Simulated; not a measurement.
# Simulated STM of W(100)-(2x1)-Te, hollow site

Aim: Tersoff-Hamann images and vacuum spectra of W(100)-(2x1)-Te, hollow site.

Method: plane-wave DFT, PBE-D3(BJ), built-in PAW, in the first sound run; inputs show where later runs differ.

Report form: the programs' logs are mostly left out.

## Step 1: Starting point

The cell holds 11 atoms: 10 W and 1 Te. Its edges and angles: a = 6.320 Å, b = 3.160 Å, c = 25.410 Å, α = 90.0°, β = 90.0°, γ = 90.0°. Vacuum lies along c.

Coordinates:

```cif
data_structure
_symmetry_space_group_name_H-M 'P 1'
_symmetry_Int_Tables_number 1
_cell_length_a 6.3200
_cell_length_b 3.1600
_cell_length_c 25.4098
_cell_angle_alpha 90.000
_cell_angle_beta 90.000
_cell_angle_gamma 90.000
_cell_volume 507.46
loop_
_atom_site_label
_atom_site_type_symbol
_atom_site_fract_x
_atom_site_fract_y
_atom_site_fract_z
_atom_site_occupancy
W1 W 0.00000 0.00000 0.33452 1
W2 W 0.50000 0.00000 0.33452 1
W3 W 0.25000 0.50000 0.39670 1
W4 W 0.75000 0.50000 0.39670 1
W5 W 0.00000 0.00000 0.45888 1
W6 W 0.50000 0.00000 0.45888 1
W7 W 0.25000 0.50000 0.52106 1
W8 W 0.75000 0.50000 0.52106 1
W9 W 0.00000 0.00000 0.58324 1
W10 W 0.50000 0.00000 0.58324 1
Te11 Te 0.25000 0.50000 0.66548 1
```

## Step 2: Relaxing the slab

The structure is relaxed first, because levels and dipoles at a surface follow the positions of the outer atoms.

Input file input.yaml:

```yaml
crystal:
  lattice:
    - [6.32, 0.0, 0.0]
    - [0.0, 3.16, 0.0]
    - [0.0, 0.0, 25.4097846779]
  atoms:
    - { symbol: W, position: [0.0, 0.0, 0.3345168055] }
    - { symbol: W, position: [0.5, 0.0, 0.3345168055] }
    - { symbol: W, position: [0.25, 0.5, 0.3966975765] }
    - { symbol: W, position: [0.75, 0.5, 0.3966975765] }
    - { symbol: W, position: [0.0, 0.0, 0.4588783474] }
    - { symbol: W, position: [0.5, 0.0, 0.4588783474] }
    - { symbol: W, position: [0.25, 0.5, 0.5210591183] }
    - { symbol: W, position: [0.75, 0.5, 0.5210591183] }
    - { symbol: W, position: [0.0, 0.0, 0.5832398892] }
    - { symbol: W, position: [0.5, 0.0, 0.5832398892] }
    - { symbol: Te, position: [0.25, 0.5, 0.6654831945] }
kpoints:
  mp_grid: { grid: [5, 9, 1] }
hamiltonian:
  xc: pbe
  dispersion: d3bj
scf:
  occupations: { method: fermi_dirac, width: 0.1 }
  convergence: { dr2_threshold: 1.0e-08 }
efield:
  axis: 3
  dipole_correction: true
  ramp_position: 0.97
  ramp_width: 0.06
relax:
  f_tol: 0.015
  max_steps: 90
  constraints: [{ sites: [0, 1, 2, 3] }]
output:
  write_potential: true
  write_density: true
  volumetric_format: npy
```

Command:

```sh
$ dft run input.yaml --threads 4 --pin off --max-ram 6144MiB --backend cpu --events-out ev --progress --plain --runs-dir out
```

The job ended after 67 s (4 threads of Intel Xeon 6975P-C (Granite Rapids), shared host; peak memory 1.5 GiB).

Step by step:

| step | energy less that of the first step (eV) | largest force component (eV/Å) |
| --- | --- | --- |
| 1 | 0.0000 | 1.3775 |
| 2 | -0.2414 | 0.8447 |
| 3 | -0.2837 | 0.1993 |
| 4 | -0.3025 | 0.0492 |
| 5 | -0.3028 | 0.0094 |

The run keeps the 4 symmetry operations that it works with, so distortions that break them were not tested.

The atoms that moved most (Å):

| atom | dx | dy | dz | length |
| --- | --- | --- | --- | --- |
| Te11 | 0.000 | 0.000 | -0.273 | 0.273 |
| W10 | -0.081 | 0.000 | -0.078 | 0.112 |
| W9 | 0.081 | 0.000 | -0.078 | 0.112 |
| W8 | 0.000 | 0.000 | 0.047 | 0.047 |
| W7 | 0.000 | 0.000 | -0.042 | 0.042 |
| W5 | -0.015 | 0.000 | -0.013 | 0.020 |
| W6 | 0.015 | 0.000 | -0.013 | 0.020 |

The relaxed structure:

```cif
data_structure
_symmetry_space_group_name_H-M 'P 1'
_symmetry_Int_Tables_number 1
_cell_length_a 6.3200
_cell_length_b 3.1600
_cell_length_c 25.4098
_cell_angle_alpha 90.000
_cell_angle_beta 90.000
_cell_angle_gamma 90.000
_cell_volume 507.46
loop_
_atom_site_label
_atom_site_type_symbol
_atom_site_fract_x
_atom_site_fract_y
_atom_site_fract_z
_atom_site_occupancy
W1 W 0.00000 0.00000 0.33452 1
W2 W 0.50000 0.00000 0.33452 1
W3 W 0.25000 0.50000 0.39670 1
W4 W 0.75000 0.50000 0.39670 1
W5 W 0.99763 0.00000 0.45838 1
W6 W 0.50237 0.00000 0.45838 1
W7 W 0.25000 0.50000 0.51941 1
W8 W 0.75000 0.50000 0.52290 1
W9 W 0.01276 0.00000 0.58017 1
W10 W 0.48724 0.00000 0.58017 1
Te11 Te 0.25000 0.50000 0.65475 1
```

This step gave:

```
energy at zero smearing        : -110825.7486 eV
work function, upper face      : 4.210 eV
work function, lower face      : 4.265 eV
dipole along the normal        : 0.006093 e·Å
step between the vacuum levels : -0.05521 eV
```

The relaxation took 5 steps and lowered the energy by 0.30 eV; the largest force on the free atoms ends at 0.0094 eV/Å.

The work function of the upper face is 4.21 eV.

## Step 3: Images and spectra

This step: plane-wave DFT, PBE-D3(BJ), built-in PAW; Tersoff-Hamann images.

In the Tersoff-Hamann model the current follows the density of the states between the Fermi level and the bias, at the tip's place. That density is a faint tail, so the mesh is dense, empty bands are added and converged tightly, and narrow windows give the spectrum.

Input file input.yaml:

```yaml
crystal:
  lattice:
    - [6.32, 0.0, 0.0]
    - [0.0, 3.16, 0.0]
    - [0.0, 0.0, 25.4097846779]
  atoms:
    - { symbol: W, position: [0.0, 0.0, 0.3345168055] }
    - { symbol: W, position: [0.5, 0.0, 0.3345168055] }
    - { symbol: W, position: [0.25, 0.5, 0.3966975765] }
    - { symbol: W, position: [0.75, 0.5, 0.3966975765] }
    - { symbol: W, position: [-0.0023706649, 0.0, 0.4583825387] }
    - { symbol: W, position: [0.5023706649, 0.0, 0.4583825387] }
    - { symbol: W, position: [0.25, 0.5, 0.5194127179] }
    - { symbol: W, position: [0.75, 0.5, 0.5229010575] }
    - { symbol: W, position: [0.0127647464, 0.0, 0.5801696308] }
    - { symbol: W, position: [0.4872352536, 0.0, 0.5801696308] }
    - { symbol: Te, position: [0.25, 0.5, 0.6547543287] }
kpoints:
  mp_grid: { grid: [10, 20, 1] }
hamiltonian:
  xc: pbe
  dispersion: d3bj
scf:
  occupations: { method: fermi_dirac, width: 0.05 }
  convergence: { dr2_threshold: 1.0e-09 }
  n_extra_bands: 23
efield:
  axis: 3
  dipole_correction: true
  ramp_position: 0.97
  ramp_width: 0.06
output:
  band_densities:
    - { e_range: [-0.2, 0] }
    - { e_range: [-0.7, 0] }
    - { e_range: [-1.5, 0] }
    - { e_range: [0, 0.2] }
    - { e_range: [0, 0.7] }
    - { e_range: [0, 1.5] }
    - { e_range: [-2.0, -1.8] }
    - { e_range: [-1.8, -1.6] }
    - { e_range: [-1.6, -1.4] }
    - { e_range: [-1.4, -1.2] }
    - { e_range: [-1.2, -1.0] }
    - { e_range: [-1.0, -0.8] }
    - { e_range: [-0.8, -0.6] }
    - { e_range: [-0.6, -0.4] }
    - { e_range: [-0.4, -0.2] }
    - { e_range: [0.2, 0.4] }
    - { e_range: [0.4, 0.6] }
    - { e_range: [0.6, 0.8] }
    - { e_range: [0.8, 1.0] }
    - { e_range: [1.0, 1.2] }
    - { e_range: [1.2, 1.4] }
    - { e_range: [1.4, 1.6] }
    - { e_range: [1.6, 1.8] }
    - { e_range: [1.8, 2.0] }
  band_residual_tolerance: 0.0001
  dos: { projected: true, e_range: [-5, 4] }
  write_potential: true
  write_density: true
  volumetric_format: npy
```

The job ended after 1.9 min (4 threads; peak memory 3.7 GiB).

This step gave:

```
energy at zero smearing        : -110825.7319 eV
work function, upper face      : 4.203 eV
work function, lower face      : 4.259 eV
dipole along the normal        : 0.006187 e·Å
decay constant at -0.2 V       : 1.153 Å⁻¹
decay constant at -0.7 V       : 1.174 Å⁻¹
decay constant at -1.5 V       : 1.217 Å⁻¹
decay constant at +0.2 V       : 1.133 Å⁻¹
decay constant at +0.7 V       : 1.122 Å⁻¹
decay constant at +1.5 V       : 1.056 Å⁻¹
step between the vacuum levels : -0.05605 eV
```

Tip height over the top atom over a1 and a2. Constant current at the density 2.843e-06 e/Å^3, sample bias +0.2 V.

Ten even steps from '0' (3.45 Å) to '9' (4.28 Å):
```
67899999987654211112345
67899999987654211012345
67899999987653211011345
67899999987653210011245
67899999987653210001245
67889999987653210001245
57889999987643210001235
57889999987643210001235
57889999887643210001235
56789999887643100001235
56789999887643100001235
56789999887643100001235
56789999887643100001235
56789999887643100001235
57889999887643210001235
57889999987643210001235
57889999987643210001235
67889999987653210001245
67899999987653210001245
67899999987653210011245
67899999987653211011345
67899999987654211012345
67899999987654211112345
67899999987654211112345
```
Columns: a1 from 0 to 0.978; rows upwards: a2 from 0 to 0.958.

Tip height over the top atom over a1 and a2. Constant current at the density 6.996e-06 e/Å^3, sample bias +0.7 V.

Ten even steps from '0' (3.43 Å) to '9' (4.27 Å):
```
67899999987654211112345
67899999987654211112345
67899999987654211112345
67899999987653211011345
67899999987653210011245
67899999987653210001245
67899999987653210001245
67899999987653210001235
67899999987643210001235
57899999987643200001235
57899999987643200001235
57899999987643200001235
57899999987643200001235
57899999987643200001235
67899999987643210001235
67899999987653210001235
67899999987653210001245
67899999987653210001245
67899999987653210011245
67899999987653211011345
67899999987654211112345
67899999987654211112345
67899999987654211112345
67899999987654211112345
```
Columns: a1 from 0 to 0.978; rows upwards: a2 from 0 to 0.958.

Tip height over the top atom over a1 and a2. Constant current at the density 2.308e-05 e/Å^3, sample bias +1.5 V.

Ten even steps from '0' (3.16 Å) to '9' (4.30 Å):
```
67899999988764321112356
67899999988764321112356
67899999988764321112356
67899999988764321112356
67899999988754321112346
67899999988754311012346
67899999988754310012346
67899999988754210001346
67899999988754210001346
67899999988654210001346
67899999988654210001346
67899999988654210001346
67899999988654210001346
67899999988654210001346
67899999988754210001346
67899999988754210001346
67899999988754310012346
67899999988754311012346
67899999988754321112346
67899999988764321112356
67899999988764321112356
67899999988764321112356
67899999988764321112356
67899999988764321112356
```
Columns: a1 from 0 to 0.978; rows upwards: a2 from 0 to 0.958.

Tip height over the top atom over a1 and a2. Constant current at the density 2.299e-06 e/Å^3, sample bias -0.2 V.

Ten even steps from '0' (3.23 Å) to '9' (4.32 Å):
```
67899999987653210001245
67899999987653210001245
67899999987653210001245
67899999987653210001245
67899999987653210001245
67899999987653210001245
67899999987653210001245
67899999987653200001245
67899999987653200001245
67899999987653200001245
67899999987653200001245
67899999987653200001245
67899999987653200001245
67899999987653200001245
67899999987653200001245
67899999987653200001245
67899999987653210001245
67899999987653210001245
67899999987653210001245
67899999987653210001245
67899999987653210001245
67899999987653210001245
67899999987653210001245
67899999987653210001245
```
Columns: a1 from 0 to 0.978; rows upwards: a2 from 0 to 0.958.

Density over a1 and a2. Constant height 4 Å over the top atom, sample bias -0.7 V.

Ten even steps from '0' (0.14 × 1e-5 e/Å³) to '9' (1.97 × 1e-5 e/Å³):
```
24567888754321000000012
24567888754321000000012
24568888754321000000012
34578888764321000000012
34578898764321000000012
34578998764321000000012
34678998764321000000012
34678999764321000000012
34678999865321000000012
34679999865321000000012
34679999865321000000012
34679999865321000000012
34679999865321000000012
34679999865321000000012
34678999865321000000012
34678999764321000000012
34678998764321000000012
34578998764321000000012
34578898764321000000012
34578888764321000000012
24568888754321000000012
24567888754321000000012
24567888754321000000012
24567888754321000000012
```
Columns: a1 from 0 to 0.978; rows upwards: a2 from 0 to 0.958.

The local density of states 4 A over the top atom by energy, zero at the Fermi level; values in e/(Å³ eV):

| energy (eV) | mean over the cell | over Te (atom 11) | over W (atom 9) |
| --- | --- | --- | --- |
| -1.90 | 4.9e-6 | 1.2e-5 | 3.5e-6 |
| -1.70 | 6.0e-6 | 1.6e-5 | 4.2e-6 |
| -1.50 | 3.8e-6 | 9.2e-6 | 2.8e-6 |
| -1.30 | 4.7e-6 | 1.2e-5 | 3.4e-6 |
| -1.10 | 3.1e-6 | 7.5e-6 | 2.4e-6 |
| -0.90 | 9.3e-6 | 2.5e-5 | 6.3e-6 |
| -0.70 | 2.0e-5 | 5.2e-5 | 1.5e-5 |
| -0.50 | 7.6e-6 | 1.7e-5 | 6.0e-6 |
| -0.30 | 1.4e-5 | 3.4e-5 | 1.1e-5 |
| -0.10 | 1.1e-5 | 2.5e-5 | 9.4e-6 |
| 0.10 | 1.4e-5 | 2.5e-5 | 1.3e-5 |
| 0.30 | 7.3e-6 | 1.3e-5 | 6.9e-6 |
| 0.50 | 6.3e-6 | 1.4e-5 | 5.3e-6 |
| 0.70 | 1.6e-5 | 3.2e-5 | 1.4e-5 |
| 0.90 | 1.8e-5 | 3.7e-5 | 1.7e-5 |
| 1.10 | 3.0e-5 | 6.1e-5 | 2.7e-5 |
| 1.30 | 1.6e-5 | 3.2e-5 | 1.4e-5 |
| 1.50 | 3.2e-5 | 5.9e-5 | 2.9e-5 |
| 1.70 | 2.1e-5 | 3.6e-5 | 1.9e-5 |
| 1.90 | 2.5e-5 | 4.2e-5 | 2.3e-5 |

States from 0 to 0.2 eV. The planar mean of the window's density by height over the top atom:

| height over the top atom (Å) | planar mean of the window's density (e/Å³) |
| --- | --- |
| 1.50 | 7.0e-4 |
| 1.75 | 4.1e-4 |
| 2.00 | 2.4e-4 |
| 2.25 | 1.4e-4 |
| 2.50 | 8.1e-5 |
| 2.75 | 4.7e-5 |
| 3.00 | 2.7e-5 |
| 3.25 | 1.5e-5 |
| 3.50 | 8.8e-6 |
| 3.75 | 5.0e-6 |
| 4.00 | 2.8e-6 |
| 4.25 | 1.6e-6 |
| 4.50 | 9.1e-7 |
| 4.75 | 5.1e-7 |
| 5.00 | 2.9e-7 |
| 5.25 | 1.6e-7 |
| 5.50 | 9.3e-8 |
| 5.75 | 5.3e-8 |
| 6.00 | 3.0e-8 |
| 6.25 | 1.7e-8 |
| 6.50 | 9.9e-9 |
| 6.75 | 5.9e-9 |
| 7.00 | 3.6e-9 |

Projected DOS per atom over height of the atomic layer and energy from the Fermi level. Layers: W2 W2 W2 W2 W2 Te from below.

Ten even steps from '0' (0.24 states/eV) to '9' (2.13 states/eV), each cell a mean:
```
496981
255662
135441
345420
855310
633210
513140
402140
801070
900040
820261
310130
433340
544451
645552
554552
487845
034445
022222
674322
122212
023322
```
Columns: height of the atomic layer (Å) from 8.5 to 16.6 (not evenly spaced); rows upwards: energy from the Fermi level (eV) from -4.97 to 3.36.

Band density in the ca plane at fractional y = 0.500, with atoms of W and Te within 0.2 Å of it.

Ten steps, logarithmic in the rise over the least value, from '0' (0.00 × 1e-2 Å⁻³) to '9' (2.39 × 1e-2 Å⁻³), each cell a mean:
```
99986555666666555567776554321100000000000000
88877777766666666666666544321000000000000000
77777788866667888865555543221000000000000000
66665688855667888865445543211000000000000000
66665788855667888865445543211000000000000000
77777788866667887865555543221000000000000000
88877777766666666666666544321000000000000000
99986555666666555567776554321100000000000000
99986545566666554457776554322110000000000000
99987666666666665567776554443210000000000000
78877778876667887766655555555321000000000000
66666888876677888876545545566431000000000000
55565798866678888875435546566431000000000000
66666888876677888876545545566431000000000000
78877778876667887766655555555321000000000000
99987666666666665567776554443210000000000000
99986545566666554457776554322110000000000000
```
Columns run along c (16.0 Å, from fractional 0.30 to 0.93 of the cell), rows up along a (6.3 Å). Atoms in or near the plane, at fractional coordinates: W at (0.40, 0.25), W at (0.40, 0.75), W at (0.52, 0.25), W at (0.52, 0.75), Te at (0.65, 0.25).

Band density in the ca plane at fractional y = 0.500, with atoms of W and Te within 0.2 Å of it.

Ten steps, logarithmic in the rise over the least value, from '0' (0.000 Å⁻³) to '9' (0.071 Å⁻³), each cell a mean:
```
99987655666666655677776543221100000000000000
88888777776677766777766543211000000000000000
77778999986677998877655443211000000000000000
66677899976667999976554443210000000000000000
66677899976667999976554443210000000000000000
77778999986677998877655443211000000000000000
88887777776677766777766543211000000000000000
99987655666666655677776553221100000000000000
99986545566676665567776654332210000000000000
89887766666677766667766665554321000000000000
77778888987778888877666655665431000000000000
66777999986678999987556655676532100000000000
66666899976678999987546656677542100000000000
66777999986678999987556655676532100000000000
78888888877778888877666655665431000000000000
89887766666677766667766655554321000000000000
99986545566676665567776654332210000000000000
```
Columns run along c (16.0 Å, from fractional 0.30 to 0.93 of the cell), rows up along a (6.3 Å). Atoms in or near the plane, at fractional coordinates: W at (0.40, 0.25), W at (0.40, 0.75), W at (0.52, 0.25), W at (0.52, 0.75), Te at (0.65, 0.25).

Band density in the ca plane at fractional y = 0.500, with atoms of W and Te within 0.2 Å of it.

Values in Å⁻³, 9 rows by 16 columns, each cell a mean:
```
0.06 0.05 0.03 0.04 0.04 0.04 0.05 0.05 0.02 0.00 0.00 0.00 0.00 0.00 0.00 0.00
0.03 0.06 0.11 0.08 0.04 0.12 0.09 0.04 0.01 0.00 0.00 0.00 0.00 0.00 0.00 0.00
0.03 0.06 0.12 0.07 0.04 0.12 0.10 0.03 0.01 0.00 0.00 0.00 0.00 0.00 0.00 0.00
0.05 0.06 0.04 0.05 0.04 0.05 0.06 0.05 0.02 0.00 0.00 0.00 0.00 0.00 0.00 0.00
0.07 0.04 0.02 0.03 0.04 0.03 0.03 0.04 0.03 0.01 0.00 0.00 0.00 0.00 0.00 0.00
0.04 0.06 0.07 0.06 0.05 0.08 0.07 0.03 0.03 0.03 0.02 0.00 0.00 0.00 0.00 0.00
0.03 0.05 0.12 0.07 0.05 0.14 0.10 0.02 0.03 0.03 0.04 0.00 0.00 0.00 0.00 0.00
0.04 0.07 0.09 0.07 0.05 0.10 0.08 0.03 0.03 0.03 0.03 0.00 0.00 0.00 0.00 0.00
0.07 0.05 0.02 0.03 0.04 0.03 0.03 0.04 0.03 0.01 0.01 0.00 0.00 0.00 0.00 0.00
```
Columns run along c (16.0 Å, from fractional 0.30 to 0.93 of the cell), rows up along a (6.3 Å). Atoms in or near the plane, at fractional coordinates: W at (0.40, 0.25), W at (0.40, 0.75), W at (0.52, 0.25), W at (0.52, 0.75), Te at (0.65, 0.25).

By hand: a state at energy E under a flat barrier decays with κ = 0.512 √(barrier in eV) Å⁻¹. For the window at +0.2 V the mean barrier is 4.20 − (+0.10) = 4.10 eV, so κ = 1.04 Å⁻¹ for states at the zone centre; the fit gives 1.13 Å⁻¹. It is larger, as for states with momentum along the surface, which decay faster.

Over the biases and setpoints the corrugation runs from 0.83 to 1.3 Å.

## Step 4: The same run with other settings

A run with a changed input: it repeats the earlier run that gave the images with kpoints.mp_grid.grid from [10, 20, 1] to [3, 5, 1]; its output block differs too.

input.yaml, the sections that differ from step 3:

```yaml
kpoints:
  mp_grid: { grid: [3, 5, 1] }
output:
  band_densities: [{ e_range: [-0.7, 0] }, { e_range: [0, 0.7] }]
  write_potential: true
  write_density: true
  volumetric_format: npy
# crystal, hamiltonian, scf, efield: as in step 3
```

Run time: 10 s. Hardware: 4 threads; peak memory 1.4 GiB.

| quantity | this run | earlier run | difference |
| --- | --- | --- | --- |
| work function, upper face (eV) | 4.264 | 4.203 | 0.061 |
| work function, lower face (eV) | 4.286 | 4.259 | 0.027 |
| dipole along the normal (e·Å) | 0.002388 | 0.006187 | -0.0038 |
| decay constant at -0.7 V (Å⁻¹) | 1.170 | 1.174 | -0.0040 |
| decay constant at +0.7 V (Å⁻¹) | 1.120 | 1.122 | -0.0023 |
| corrugation at +0.7 V, setpoint from 2.5 Å (Å) | 0.9983 | 1.162 | -0.16 |

What moves beyond 0.01 in its unit (for the dipole 0.5 % and 5e-5 e·Å, for corrugations under 0.1 Å a tenth of their size): dipole along the normal (-0.0038 e·Å), corrugation at +0.7 V, setpoint from 2.5 Å (-0.163 Å), work function, upper face (+0.0612 eV) and work function, lower face (+0.0268 eV).

The change shows in the results, which are not taken further.

## Step 5: Varying the input

An input spoilt on purpose, to show how the run answers: it repeats the earlier run that gave the images with efield.axis from 3 to 0, and scf.max_iter set to 50; its output block differs too.

input.yaml: that of step 4 with these lines changed.

```diff
@@ -18,3 +18,3 @@
 kpoints:
-  mp_grid: { grid: [3, 5, 1] }
+  mp_grid: { grid: [10, 20, 1] }
 hamiltonian:
@@ -26,4 +26,5 @@
   n_extra_bands: 23
+  max_iter: 50
 efield:
-  axis: 3
+  axis: 0
   dipole_correction: true
```

Elapsed: 0.03 s, on 4 threads; peak memory 0.041 GiB.

The program refused the input before any cycle.

The program's message: “Error: invalid value for `efield.axis`: must be in [1, 3]; got 0”

The fault put into the input: an axis of 0, outside the range 1 to 3.

## Step 6: Summary of results

```
work function                                                         : 4.20 eV
filled states, sample bias -0.2 V, setpoint the mean density at 2.5 Å : corrugation 1.3 Å, highest over Te
filled states, sample bias -0.2 V, setpoint the mean density at 4 Å   : corrugation 1.1 Å, highest over Te
filled states, sample bias -0.7 V, setpoint the mean density at 4 Å   : corrugation 1.2 Å, highest over Te
filled states, sample bias -1.5 V, setpoint the mean density at 4 Å   : corrugation 1.3 Å, highest over Te
empty states, sample bias +0.2 V, setpoint the mean density at 2.5 Å  : corrugation 1.2 Å, highest 1.6 Å off the nearest upper atom (Te)
empty states, sample bias +0.2 V, setpoint the mean density at 4 Å    : corrugation 0.83 Å, highest 1.6 Å off the nearest upper atom (Te)
empty states, sample bias +0.7 V, setpoint the mean density at 2.5 Å  : corrugation 1.2 Å, highest over Te
empty states, sample bias +0.7 V, setpoint the mean density at 4 Å    : corrugation 0.84 Å, highest 1.6 Å off the nearest upper atom (Te)
empty states, sample bias +1.5 V, setpoint the mean density at 4 Å    : corrugation 1.1 Å, highest 1.1 Å off the nearest upper atom (Te)
```

In words: The bright spots lie over Te in the filled states and over a site between the upper atoms or, by bias and height, over Te or, by bias and height, over a point to the side of Te in the empty states, with corrugations from 0.83 to 1.3 Å. Between 3 and 5 Å the density falls as exp(−2κz) with κ from 1.06 to 1.22 Å⁻¹, so the current drops by a factor of 8.3 to 11 per ångström. The Tersoff-Hamann model takes an s-wave tip and leaves out forces between tip and sample. Images nearer than 3 Å are at the edge of what it can describe. The in-plane cell was held at the value typed in, not relaxed. Spin-orbit coupling is left out, which matters for the bands of elements this heavy.

[Logs are printed without paths, hosts, clocks, repeated set-up lines and the standing remarks that a program may print on its own settings, such as how far it seeks lower states.]

[Hosts, paths, dates, database ids (printed as entryN), source tags and the programs' standing remarks are cut or masked in the printed files.]
